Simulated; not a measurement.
**Scatterers in a linear As chain**

Wanted: T(E), conductance and thermopower of the chain with each of a few defects.

Method: DFT LDA, plane waves, PAW; relaxation of a chain's period, in the first sound run; inputs show where later runs differ.

## 1. Set-up

The cell holds 1 atom: 1 As. Its edges and angles: a = 7.500 Å, b = 7.500 Å, c = 2.213 Å, α = 90.0°, β = 90.0°, γ = 90.0°. Vacuum lies along a and b. The structure's axis is c.

## 2. Relaxation of atoms and period

Band widths follow the bond lengths, so the chain is relaxed first. The atoms and the third cell vector are free; the box across stays fixed as vacuum. Moments are seeded so that a magnetic state can form if it lies lower. A Fermi-Dirac smearing is set since the result may be a metal. The pressure printed is a third of the stress's trace over the whole box, vacuum included; only the stress along the axis is relaxed.

input.yaml

```yaml
crystal:
  lattice:
    - [7.5, 0.0, 0.0]
    - [0.0, 7.5, 0.0]
    - [0.0, 0.0, 2.2134]
  atoms:
    - { symbol: As, position: [0.5, 0.5, 0.0], spin: 0.3 }
magnetization:
  spin_polarized: true
kpoints:
  mp_grid: { grid: [1, 1, 37] }
scf:
  occupations: { method: fermi_dirac, width: 0.05 }
hamiltonian:
  xc: lda
relax:
  cell: { fix: [a, b, alpha, beta, gamma] }
  max_steps: 60
```

The run is started by

```sh
$ dft run input.yaml --threads 4 --pin off --max-ram 8192MiB --backend cpu --events-out ev --progress --plain --runs-dir out
```

Numbers of over 12 decimals in the logs are rounded to 6 here.

What it wrote:

```text
Engine: dft, x86_64-unknown-linux-gnu
Pseudopotentials: kind: paw
Pseudopotential: As, paw, valence charge 15, recommended cutoff 420 eV (normal), As.paw
Functional definition: SPW92
  exchange = slater_x
  correlation = pw_c
Crystal: 1 atoms, lattice volume = 124.504 Å³
Basis set: ecut = 420 eV, 2463 PW (Γ)
Bands: 12, of which v1, the nominal top of the filled ones, is band 8 counted from 1 (7 counted from 0)
Symmetry: 16 space group operations
Space group: P4/mmm (ITA 123), of the structure as read, at distance tolerance 5.0e-5 Å
Magnetic group: BNS 123.339 (UNI 999), of the structure as read, at distance tolerance 5.0e-5 Å
k-points: 19 of 37
Non-local potential: As, projectors of the file, l = 0: 2, l = 1: 2, l = 2: 3, l = 3: 1
PAW form: soft (Blöchl's): semilocal exchange-correlation on the pseudo side does not see the compensation charge
PAW frozen core: As, regenerated for the run's functional, and the local potential with it (the file was generated under x = pbe(κ = 0.804, μ = 0.219515), c = pbe(β = 0.066725))
PAW one-centre angular grid: As, 590 points (default); XC on 64 Gauss nodes
Initial density: superposition of atomic densities (neutral atoms: chi_scale 0, normalization atom)
Starting moments: Σ|m| = 0.3 μB on 1 of 1 site
Initial wavefunctions: pseudopotential atomic-orbital guess
Functional: x = slater, c = lda
iter 1 solved again at ethr=8.75e-4 eV; its pass at ethr=3.10e-3 eV (dr2=1.31e-1 eV) is discarded
SCF iter   1: F=—  HF=-4772.252862 eV  |F-HF|=—  |Δ(HF+E_count)|=         —  Δρ=1.07e-2 (↑1.07e-2 ↓1.04e-2)  dr2=1.33e-1  dr2_m=1.11e-1  M=0.043 μB ∫|m|=0.043 μB  β_m=0.30  ethr=8.75e-4  ⟨swp⟩=1.0  Hψ=3428  notcnv=0
preconditioner: auto → LDOS  [metal: Δε(μ)=0.092 eV  Ē_g=10.065 eV  σ=0.050 eV  W_gap=0.40  n_scr=20 (ndim 8)  ℏωp=6.7 eV  f_vac=0.683  D(μ)=0.85/eV (n_scr^D=4)]
spin=Collinear: LDOS preconditioning applied to the charge; magnetization (m = ρ↑ − ρ↓) channel mixes plain (no charge-response kernel on spin).
SCF iter   2: F=—  HF=-4772.227444 eV  |F-HF|=—  |Δ(HF+E_count)|=   2.54e-2  Δρ=7.47e-3 (↑7.47e-3 ↓7.28e-3)  dr2=6.31e-2  dr2_m=5.50e-2  M=0.035 μB ∫|m|=0.035 μB  β_m=0.30  ethr=8.75e-4  ⟨swp⟩=2.0  Hψ=519  notcnv=0
SCF iter   3: F=—  HF=-4772.205164 eV  |F-HF|=—  |Δ(HF+E_count)|=   2.23e-2  Δρ=4.96e-3 (↑4.94e-3 ↓4.96e-3)  dr2=2.86e-3  dr2_m=2.73e-2  M=0.029 μB ∫|m|=0.029 μB  β_m=0.30  ethr=4.21e-4  ⟨swp⟩=2.7  Hψ=761  notcnv=0
SCF iter   4: F=—  HF=-4772.207265 eV  |F-HF|=—  |Δ(HF+E_count)|=   2.10e-3  Δρ=3.50e-3 (↑3.41e-3 ↓3.50e-3)  dr2=1.05e-3  dr2_m=1.35e-2  M=0.024 μB ∫|m|=0.024 μB  β_m=0.30  ethr=1.91e-5  ⟨swp⟩=2.2  Hψ=642  notcnv=0
SCF iter   5: F=—  HF=-4772.208098 eV  |F-HF|=—  |Δ(HF+E_count)|=   8.33e-4  Δρ=2.47e-3 (↑2.39e-3 ↓2.47e-3)  dr2=2.10e-5  dr2_m=6.73e-3  M=0.019 μB ∫|m|=0.019 μB  β_m=0.30  ethr=7.02e-6  ⟨swp⟩=2.0  Hψ=683  notcnv=0
SCF iter   6: F=—  HF=-4772.208616 eV  |F-HF|=—  |Δ(HF+E_count)|=   5.18e-4  Δρ=1.72e-3 (↑1.71e-3 ↓1.72e-3)  dr2=3.02e-6  dr2_m=3.35e-3  M=0.016 μB ∫|m|=0.016 μB  β_m=0.30  ethr=1.40e-7  ⟨swp⟩=2.0  Hψ=738  notcnv=0
SCF iter   7: F=—  HF=-4772.208888 eV  |F-HF|=—  |Δ(HF+E_count)|=   2.72e-4  Δρ=1.21e-3 (↑1.21e-3 ↓1.21e-3)  dr2=3.37e-7  dr2_m=1.68e-3  M=0.013 μB ∫|m|=0.013 μB  β_m=0.30  ethr=2.01e-8  ⟨swp⟩=2.1  Hψ=745  notcnv=0
Mixer restart at iter 7: flushing history
spin-set hold released at iteration 7 (site moments contracting): the magnetisation degrees of freedom join the quasi-Newton model from the next iteration; the mixer history was flushed
SCF iter   8: F=—  HF=-4772.209033 eV  |F-HF|=—  |Δ(HF+E_count)|=   1.45e-4  Δρ=8.59e-4 (↑8.59e-4 ↓8.57e-4)  dr2=1.94e-7  dr2_m=8.40e-4  M=0.011 μB ∫|m|=0.011 μB  β_m=0.65  ethr=6.67e-10  ⟨swp⟩=4.7  Hψ=1455  notcnv=0
SCF iter   9: F=—  HF=-4772.209213 eV  |F-HF|=—  |Δ(HF+E_count)|=   1.80e-4  Δρ=5.14e-5 (↑4.93e-5 ↓5.14e-5)  dr2=1.26e-8  dr2_m=2.89e-6  M=0.003 μB ∫|m|=0.003 μB  β_m=0.82  ethr=6.67e-10  ⟨swp⟩=2.4  Hψ=1759  notcnv=0
SCF iter  10: F=—  HF=-4772.209218 eV  |F-HF|=—  |Δ(HF+E_count)|=   5.02e-6  Δρ=2.44e-5 (↑2.43e-5 ↓2.44e-5)  dr2=8.87e-9  dr2_m=6.76e-7  M=0.001 μB ∫|m|=0.002 μB  β_m=0.91  ethr=8.41e-11  ⟨swp⟩=4.6  Hψ=1468  notcnv=0
SCF iter  11: F=—  HF=-4772.209219 eV  |F-HF|=—  |Δ(HF+E_count)|=   1.71e-6  Δρ=5.12e-6 (↑4.75e-6 ↓5.12e-6)  dr2=2.36e-8  dr2_m=2.16e-8  M=0.000 μB ∫|m|=0.000 μB  β_m=0.76  ethr=5.91e-11  ⟨swp⟩=4.6  Hψ=1468  notcnv=0
SCF iter  12: F=—  HF=-4772.209219 eV  |F-HF|=—  |Δ(HF+E_count)|=   4.69e-8  Δρ=1.19e-6 (↑1.17e-6 ↓1.19e-6)  dr2=5.50e-11  dr2_m=1.57e-9  M=0.000 μB ∫|m|=0.000 μB  β_m=0.88  ethr=5.91e-11  ⟨swp⟩=4.0  Hψ=1303  notcnv=0
SCF iter  13: F=-4772.209219 eV  HF=-4772.209219 eV  |F-HF|=2.73e-12  |Δ(HF+E_count)|=   4.00e-9  Δρ=4.45e-8 (↑4.45e-8 ↓3.02e-8)  dr2=7.83e-13  dr2_m=1.41e-12  M=0.000 μB ∫|m|=0.000 μB  ethr=1.00e-12  ⟨swp⟩=3.0  Hψ=1113  notcnv=0
WARN: the starting moments were not kept: the SCF closed with an absolute magnetisation of 2.0e-6 μB, where they sum to 0.3 μB in size (1 site). That is at most 0.1 of that sum. Measured as dr2_m measures the in/out step, that magnetisation stands 5.7e-13 eV from none, at or under the dr2_threshold of 1.0e-7 eV: it is no larger than a step whose dr2_m would equal this threshold. The system may hold no moment; this SC [...]
SCF 1 converged in 13 iterations: F = -4772.209219 eV  dr2 = 7.83e-13
  greatest PAW one-centre occupation: 0.999 electrons in one spin orbital (limit 2), on the As atom at site 0 (counted from 0), in its partial waves of l = 2
relax step   1: F+E_penalty+E_count = -4772.20921940 eV  Δ(F+E_penalty+E_count) = +0.000e0 eV  max|allowed force component| = 0.000e0 eV/Å  Δτ_max = 0.0000 Å  P = +1.292 GPa  Ω = 124.504 Å³  fix = [a, b, alpha, beta, gamma]  reactions: a +0.118, b +0.118 GPa  (13 SCF iters, dr2 threshold 1.00e-7 eV, accepted)
Crystal: 1 atoms, lattice volume = 127.756 Å³
Basis set: ecut = 420 eV, 2511 PW (Γ)
Initial density: handed on by an earlier stage of this run
Starting moments: Σ|m| = 0.3 μB on 1 of 1 site; this step starts from the density that it was given
Initial wavefunctions: those handed on with the density
iter 1 solved again at ethr=3.12e-5 eV; its pass at ethr=3.10e-3 eV (dr2=4.67e-3 eV) is discarded
SCF iter   1: F=—  HF=-4772.252640 eV  |F-HF|=—  |Δ(HF+E_count)|=         —  Δρ=8.12e-4 (↑6.69e-4 ↓8.12e-4)  dr2=4.77e-3  dr2_m=5.13e-5  M=-0.001 μB ∫|m|=0.002 μB  β_m=0.30  ethr=3.12e-5  ⟨swp⟩=1.2  Hψ=3224  notcnv=0
[...]
SCF iter   4: F=-4772.251487 eV  HF=-4772.251487 eV  |F-HF|=1.29e-8  |Δ(HF+E_count)|=   4.75e-8  Δρ=5.18e-6 (↑5.18e-6 ↓3.33e-6)  dr2=3.39e-8  dr2_m=1.06e-8  M=-0.000 μB ∫|m|=0.000 μB  β_m=0.72  ethr=6.67e-10  ⟨swp⟩=4.4  Hψ=1455  notcnv=0
iter 5 did not close the SCF: its close was put off for a magnetic moment that had not settled (scf_convergence_deferred on its scf_iter line)
SCF iter   5: F=-4772.251487 eV  HF=-4772.251487 eV  |F-HF|=3.47e-10  |Δ(HF+E_count)|=   1.64e-8  Δρ=4.92e-7 (↑4.92e-7 ↓4.77e-7)  dr2=2.57e-10  dr2_m=2.12e-10  M=-0.000 μB ∫|m|=0.000 μB  β_m=0.77  ethr=2.26e-10  ⟨swp⟩=1.7  Hψ=1384  notcnv=0
iter 6 did not close the SCF: its close was put off for a magnetic moment that had not settled (scf_convergence_deferred on its scf_iter line)
SCF iter   6: F=-4772.251487 eV  HF=-4772.251487 eV  |F-HF|=5.28e-11  |Δ(HF+E_count)|=  4.57e-10  Δρ=1.92e-7 (↑1.92e-7 ↓1.70e-7)  dr2=4.17e-12  dr2_m=3.69e-11  M=-0.000 μB ∫|m|=0.000 μB  β_m=0.88  ethr=1.71e-12  ⟨swp⟩=1.0  Hψ=1261  notcnv=0
SCF iter   7: F=-4772.251487 eV  HF=-4772.251487 eV  |F-HF|=4.55e-12  |Δ(HF+E_count)|=  8.55e-11  Δρ=3.81e-8 (↑3.66e-8 ↓3.81e-8)  dr2=8.34e-14  dr2_m=1.61e-12  M=-0.000 μB ∫|m|=0.000 μB  ethr=1.00e-12  ⟨swp⟩=1.0  Hψ=1183  notcnv=0
the starting moments were not kept: the SCF closed with an absolute magnetisation of 2.4e-6 μB, where they sum to 0.3 μB in size (1 site). That is at most 0.1 of that sum. Measured as dr2_m measures the in/out step, that magnetisation stands 8.7e-13 eV from none, at or under the dr2_threshold of 1.0e-7 eV: it is no larger than a step whose dr2_m would equal this threshold.
SCF 3 converged in 7 iterations: F = -4772.251487 eV  dr2 = 8.34e-14
relax step   3: F+E_penalty+E_count = -4772.25148660 eV  Δ(F+E_penalty+E_count) = -1.144e-3 eV  max|allowed force component| = 0.000e0 eV/Å  Δτ_max = 0.0000 Å  P = +0.111 GPa  Ω = 128.339 Å³  energy of the carried Pulay correction = -1.238e-4 eV  fix = [a, b, alpha, beta, gamma]  reactions: a +0.121, b +0.121 GPa  (7 SCF iters, dr2 threshold 1.00e-7 eV, accepted)
[...]
relax step   4: F+E_penalty+E_count = -4772.25151706 eV  Δ(F+E_penalty+E_count) = -3.046e-5 eV  max|allowed force component| = 0.000e0 eV/Å  Δτ_max = 0.0000 Å  P = +0.082 GPa  Ω = 128.457 Å³  energy of the carried Pulay correction = -1.275e-4 eV  fix = [a, b, alpha, beta, gamma]  reactions: a +0.121, b +0.121 GPa  (5 SCF iters, dr2 threshold 2.06e-8 eV, accepted)
Initial wavefunctions: pseudopotential atomic-orbital guess (no wavefunctions were taken with the density)
iter 1 solved again at ethr=3.37e-7 eV; its pass at ethr=3.10e-3 eV (dr2=5.05e-5 eV) is discarded
SCF iter   1: F=—  HF=-4772.251648 eV  |F-HF|=—  |Δ(HF+E_count)|=         —  Δρ=9.03e-6 (↑9.02e-6 ↓9.03e-6)  dr2=4.90e-8  dr2_m=6.22e-12  M=-0.000 μB ∫|m|=0.000 μB  β_m=0.30  ethr=3.37e-7  ⟨swp⟩=2.9  Hψ=3814  notcnv=0
eigensolver tolerance schedule: the retry pair's looser diagonalisation over-reported the residual by 1030.04 of it (diagonalisation noise at 0.13 of the residual, at the tolerance the schedule requests for it); recorded, not acted on — ethr = c·dr2/N_el stays at c = 1.0e-1
preconditioner: auto → Resta (q_TF=auto, 1.907 Å⁻¹)  ε∞=1.4  [insulator: Δε(μ)=0.410 eV  Ē_g=11.188 eV  σ=0.050 eV  W_gap=0.63  n_scr=20 (ndim 8)  ℏωp=7.3 eV  f_vac=0.699  D(μ)=1.04/eV (n_scr^D=8)  ε∞_Penn≈1.4  vacuum switching on, ρ_ref=9.1e-3 e/Å³]
spin=Collinear: Resta preconditioning applied to the charge; magnetization (m = ρ↑ − ρ↓) channel mixes plain (no charge-response kernel on spin).
SCF iter   2: F=—  HF=-4772.251656 eV  |F-HF|=—  |Δ(HF+E_count)|=   7.44e-6  Δρ=6.56e-6 (↑6.54e-6 ↓6.56e-6)  dr2=3.34e-8  dr2_m=4.11e-12  M=-0.000 μB ∫|m|=0.000 μB  β_m=0.47  ethr=3.26e-10  ⟨swp⟩=2.3  Hψ=758  notcnv=0
SCF iter   3: F=—  HF=-4772.251664 eV  |F-HF|=—  |Δ(HF+E_count)|=   8.50e-6  Δρ=2.10e-6 (↑2.09e-6 ↓2.10e-6)  dr2=4.05e-9  dr2_m=1.22e-12  M=-0.000 μB ∫|m|=0.000 μB  β_m=0.55  ethr=2.23e-10  ⟨swp⟩=2.0  Hψ=726  notcnv=0
SCF iter   4: F=—  HF=-4772.251665 eV  |F-HF|=—  |Δ(HF+E_count)|=   9.46e-7  Δρ=3.26e-7 (↑3.18e-7 ↓3.26e-7)  dr2=1.60e-10  dr2_m=3.01e-13  M=-0.000 μB ∫|m|=0.000 μB  β_m=0.64  ethr=2.70e-11  ⟨swp⟩=1.8  Hψ=520  notcnv=0
SCF iter   5: F=-4772.251665 eV  HF=-4772.251665 eV  |F-HF|=1.82e-12  |Δ(HF+E_count)|=   2.03e-8  Δρ=2.36e-8 (↑1.78e-8 ↓2.36e-8)  dr2=1.40e-12  dr2_m=7.08e-14  M=-0.000 μB ∫|m|=0.000 μB  ethr=1.00e-12  ⟨swp⟩=4.1  Hψ=1957  notcnv=0
the starting moments were not kept: the SCF closed with an absolute magnetisation of 4.9e-7 μB, where they sum to 0.3 μB in size (1 site). That is at most 0.1 of that sum. Measured as dr2_m measures the in/out step, that magnetisation stands 3.4e-14 eV from none, at or under the dr2_threshold of 1.0e-11 eV: it is no larger than a step whose dr2_m would equal this threshold.
SCF 5 converged in 5 iterations: F = -4772.251665 eV  dr2 = 1.40e-12
relax step   5: F+E_penalty+E_count = -4772.25166509 eV  Δ(F+E_penalty+E_count) = -1.480e-4 eV  max|allowed force component| = 0.000e0 eV/Å  Δτ_max = 0.0000 Å  P = +0.083 GPa  Ω = 128.457 Å³  fix = [a, b, alpha, beta, gamma]  reactions: a +0.121, b +0.121 GPa  stress off target by 5.20e-3 GPa on what of the cell is left free  SCF on the basis re-selected at this cell (its energy is not comparable with the rows above)  (5 SCF iters)
basis re-selected at this cell: Δ(F+E_penalty+E_count) = -1.480e-4 eV, ΔP = +0.001 GPa vs the last step (what re-selecting the basis moved, of the pressure what is left beyond the Pulay correction that the steps carried, after the strain that the cell walked since its last selection, with what the two solves' SCF thresholds leave and, on support functions, any second-order correction that the steps lacked; it is no measure of the basis error at this ecutwfc). The dense FFT grid was sized anew with the basis: this SCF ran on 54×54×16 points, the steps before it on 54×54×15, so part of this shift can come from that change (see relax.cell in the input reference). [rest of the remark cut]
SCF converged after 5 iterations
Magnetization: -0.0000 μB (7.5000 up, 7.5000 down)
Absolute magnetization: 0.0000 μB (∫|ρ↑−ρ↓|, with the PAW one-centre terms)
Spin contamination: 0.0000 ħ² per cell (⟨S²⟩ above its minimum at these occupations)
Per-site moments (μB) at R_I (Å): [(-1.7081404608186308e-7, 0.942016)]
Free energy (F): -4772.251665 eV
Harris-Foulkes:  -4772.251665 eV  (|F-HF|=1.82e-12)
Internal energy: -4772.244112 eV  (E = F + TS)
E sigma→0 (E₀):  -4772.247888 eV
Entropy (-TS):   -0.007553 eV (-7.553 meV/atom)
Fermi energy:    -2.778903 eV
--- Per-component energies (eV) ---
  E_band       = -425.934618
  E_kinetic    = 102.169758
  E_local      = -4074.426665  (includes V_loc(G=0)·N_el)
  E_nonlocal   = -665.561208
  E_hartree    = 2030.698853
  E_xc         = -77.533083
  E_vxc        = -77.635819  (∫ρ·V_xc dr)
  E_paw        = -1752.935324  (= ΣΔE_a)
  E_vpaw       = 228.121538  (= ΣTr[D̂ρ^β])
  E_aug_tail   = 0.000009  (compensation charges beyond the density's cutoff)
  E_ewald      = -336.731682
  E_core_change = 2.075230  (= ΣΔE_core)
  E_smearing   = -0.007553  (= −TS)
  E_closure    = -0.000000  (closes the sum)
  Σ components = -4772.251665   (vs F -4772.251665, Δ=0.00e0)
--- Forces (eV/Å), atoms counted from 1 ---
  atom   1  As     0.00000000    -0.00000000     0.00000000
  max |Σ_I F_I| component: 4.73e-30 eV/Å
--- Stress (GPa, compression-positive) ---
        0.121165       0.000000       0.000000
        0.000000       0.121165       0.000000
        0.000000       0.000000       0.005195
  P = ⅓ Tr σ = 0.0825 GPa (0.825 kbar)
--- Relaxed structure (4 steps of the walk, 4 accepted, 1 SCFs on fresh bases) ---
  F+E_penalty+E_count = -4772.25166509 eV   max|allowed force component| = 0.000e0 eV/Å   (the final SCF, on the basis selected at the relaxed cell)
  cell:  # Å, volume = 128.4567 Å³
    - [7.5, 0.0, 0.0]
    - [0.0, 7.5, 0.0]
    - [0.0, 0.0, 2.283674]
  atoms:
    - { symbol: As, position: [0.5, 0.5, 0.0] }
```

It took 13 s on 4 threads of Intel Xeon Platinum 8259CL at 2.50GHz (Skylake/Cascade Lake), shared host; peak memory 0.44 GiB; 21 s of CPU time.

Step by step:

```tsv
step	energy less that of the first step (eV)	largest force component (eV/Å)	pressure (GPa)	volume (Å³)
1	0.0000	0.0000	1.29	124.50
2	-0.0411	0.0000	0.26	127.76
3	-0.0423	0.0000	0.11	128.34
4	-0.0423	0.0000	0.08	128.46
5*	-0.0424	0.0000	0.08	128.46
```

Relaxation steps marked * repeat the geometry before them on a plane-wave basis chosen anew for their cell, so energy and pressure can jump there.

```tsv
cell as run	before	after	change
c (Å)	2.213	2.284	+3.2 %
```

The relaxed structure:

```
As
1.0
     7.50000    0.00000    0.00000
     0.00000    7.50000    0.00000
     0.00000    0.00000    2.28367
As
1
Direct
  0.50000 0.50000 0.00000
```

This step gave:

| Property | Result |
| --- | --- |
| energy at zero smearing | -4772.2479 eV |
| cell length along the wire | 2.284 Å |

The cell's length comes to 2.284 Å with no moment.

## 3. Bands of the perfect wire

This step: DFT LDA, plane waves, PAW; channels and complex bands of a perfect chain.

At the relaxed period the Bloch states of the perfect chain are found at each energy: those that move forward count the open channels, and those that decay describe how a disturbance dies away inside the wire itself. An energy step of 0.035 eV is under the 0.039 eV that the program asks for its thermal average at 300 K.

input.yaml

```yaml
crystal:
  lattice:
    - [7.5, 0.0, 0.0]
    - [0.0, 7.5, 0.0]
    - [0.0, 0.0, 2.283674132]
  atoms:
    - { symbol: As, position: [0.5, 0.5, 0.0] }
kpoints:
  mp_grid: { grid: [1, 1, 36] }
scf:
  occupations: { method: fermi_dirac, width: 0.05 }
hamiltonian:
  xc: lda
output:
  transmission:
    e_range: [-2, 2]
    de: 0.035
    kmesh: [1, 1]
    reduced_basis: true
    leads: [[0, 0]]
```

What it wrote:

```text
[...]
Crystal: 1 atoms, lattice volume = 128.457 Å³
Basis set: ecut = 420 eV, 2511 PW (Γ)
Bands: 12, of which v1, the nominal top of the filled ones, is band 8 counted from 1 (7 counted from 0)
Symmetry: 16 space group operations
[...]
k-points: 19 of 36
[...]
SCF iter   1: F=—  HF=-4772.248385 eV  |F-HF|=—  |Δ(HF+E_count)|=         —  Δρ=2.39e-3  dr2=4.39e-3  ethr=1.77e-3  ⟨swp⟩=5.9  Hψ=1342  notcnv=0
[...]
SCF iter   6: F=-4772.248267 eV  HF=-4772.248267 eV  |F-HF|=1.23e-10  |Δ(HF+E_count)|=   2.19e-8  Δρ=7.42e-7  dr2=2.24e-10  ethr=8.72e-11  ⟨swp⟩=2.3  Hψ=716  notcnv=0
SCF 1 converged in 6 iterations: F = -4772.248267 eV  dr2 = 2.24e-10
[...]
transmission: 3 of 18 steps passed
transmission: 6 of 18 steps passed
[...]
transmission: 18 of 18 steps passed
SCF converged after 6 iterations
Free energy (F): -4772.248267 eV
[...]
Internal energy: -4772.242536 eV  (E = F + TS)
E sigma→0 (E₀):  -4772.245402 eV
Entropy (-TS):   -0.005731 eV (-5.731 meV/atom)
Fermi energy:    -2.858984 eV
[...]
--- Band table (eV; the first three rows and the last of 19) ---
  k-point 0: bands = [... 4 lower, -38.4060, -15.6408, -5.1955, -5.1955, 0.8918, 2.5818, 3.6541, 4.2584]
  k-point 1: bands = [... 4 lower, -38.4072, -15.6193, -5.1731, -5.1731, 0.9133, 2.6038, 3.6760, 4.2805]
  k-point 2: bands = [... 4 lower, -38.4106, -15.5548, -5.1062, -5.1062, 0.9774, 2.6701, 3.7417, 4.3467]
  k-point 18: bands = [... 4 lower, -38.3303, -8.7831, -8.1790, 0.0911, 0.0911, 4.8894, 4.8894, 7.9028]
--- Transmission ---
  basis      : 497 plane waves across, 3 finite elements along
  points     : 1, standing for a mesh of 1 x 1
  filling    : by the input's occupations and mesh, since the crystals that have channels conduct as metals do. If one of these is a semiconductor, that mesh has misplaced its level
  energies   : 115 from -2.000000 to 1.990000 eV about the Fermi level, 0.035000 eV apart; the leads are filled to 0.000000 eV, and channels, transmission and decay are at -0.005000 eV
  crystal 0  : As1, at the sites [0, 0], period 2.2837 Å: whole cells are its period
    offset         : up to 0.0000 Å between an atom of the period and one for which it stands
    filled         : 29.9 meV under the level at which it is neutral
    channels       : 3.000000e0 a spin
    conductance    : 4.1323e14 S/m² at 300 K; may be off by some 0.0 % by where its bands' edges are placed, 0.0 % from the distance to neutral
```

The job ended after 6.8 s (4 threads; peak memory 0.49 GiB).

Reading the cycles: dr2 is the Hartree energy of the density residual (eV), the measure of convergence; HF is the Harris–Foulkes estimate of the energy, which meets the free energy F at convergence.

This step gave:

- energy at zero smearing: -4772.2454 eV
- channels at the energy nearest the Fermi level, one spin: 3
- conductance of the lead as this run defines it: 3.000 G₀
- band gap: 0 eV

The open channels of the lead, one spin stays at 3 for energy from -2 to 1.99 eV.

The slowest values at each energy, most degenerate partners merged, listed up to 1.5 1/Å. Table of Im kz of the slowest decaying states by energy, zero at the Fermi level:

```tsv
energy (eV)	decay 1 (Å⁻¹)	decay 2 (Å⁻¹)	decay 3 (Å⁻¹)	decay 4 (Å⁻¹)
-2.0000	1.24	1.40	-	-
-1.7550	1.21	1.38	1.48	-
-1.5100	1.19	1.36	1.46	1.50
-1.2650	1.16	1.33	1.44	1.47
-0.9850	1.13	1.30	1.41	1.45
-0.7400	1.10	1.28	1.39	1.43
-0.4950	1.07	1.25	1.37	1.41
-0.2500	1.03	1.23	1.34	1.38
-0.0050	1.00	1.20	1.32	1.36
0.2400	0.970	1.17	1.29	1.34
0.4850	0.935	1.14	1.27	1.31
0.7650	0.894	1.11	1.24	1.29
1.0100	0.857	1.08	1.21	1.26
1.2550	0.818	1.05	1.18	1.24
1.5000	0.777	1.02	1.16	1.21
1.7450	0.734	0.989	1.13	1.18
```

By hand: the program gives 4.1323 × 10^14 S/m² over the cell's cross-section of 56.25 Å² = 5.625 × 10^-19 m², so one cell conducts 2.324 × 10^-4 S. Divided by G0 = 2e²/h = 7.748 × 10^-5 S this is 3.00 G0, a resistance of 4.30 kΩ.

At the computed energy nearest the Fermi level there are 3 channels a spin, and the thermal average gives 3.00 G₀.

(Continued in part 2 of 4.)

[Logs are printed without paths, hosts, clocks, repeated set-up lines and the standing remarks that a program may print on its own settings, such as how far it seeks lower states.]

[Hosts, paths, dates, database ids (printed as entryN), source tags and the programs' standing remarks are cut or masked in the printed files.]
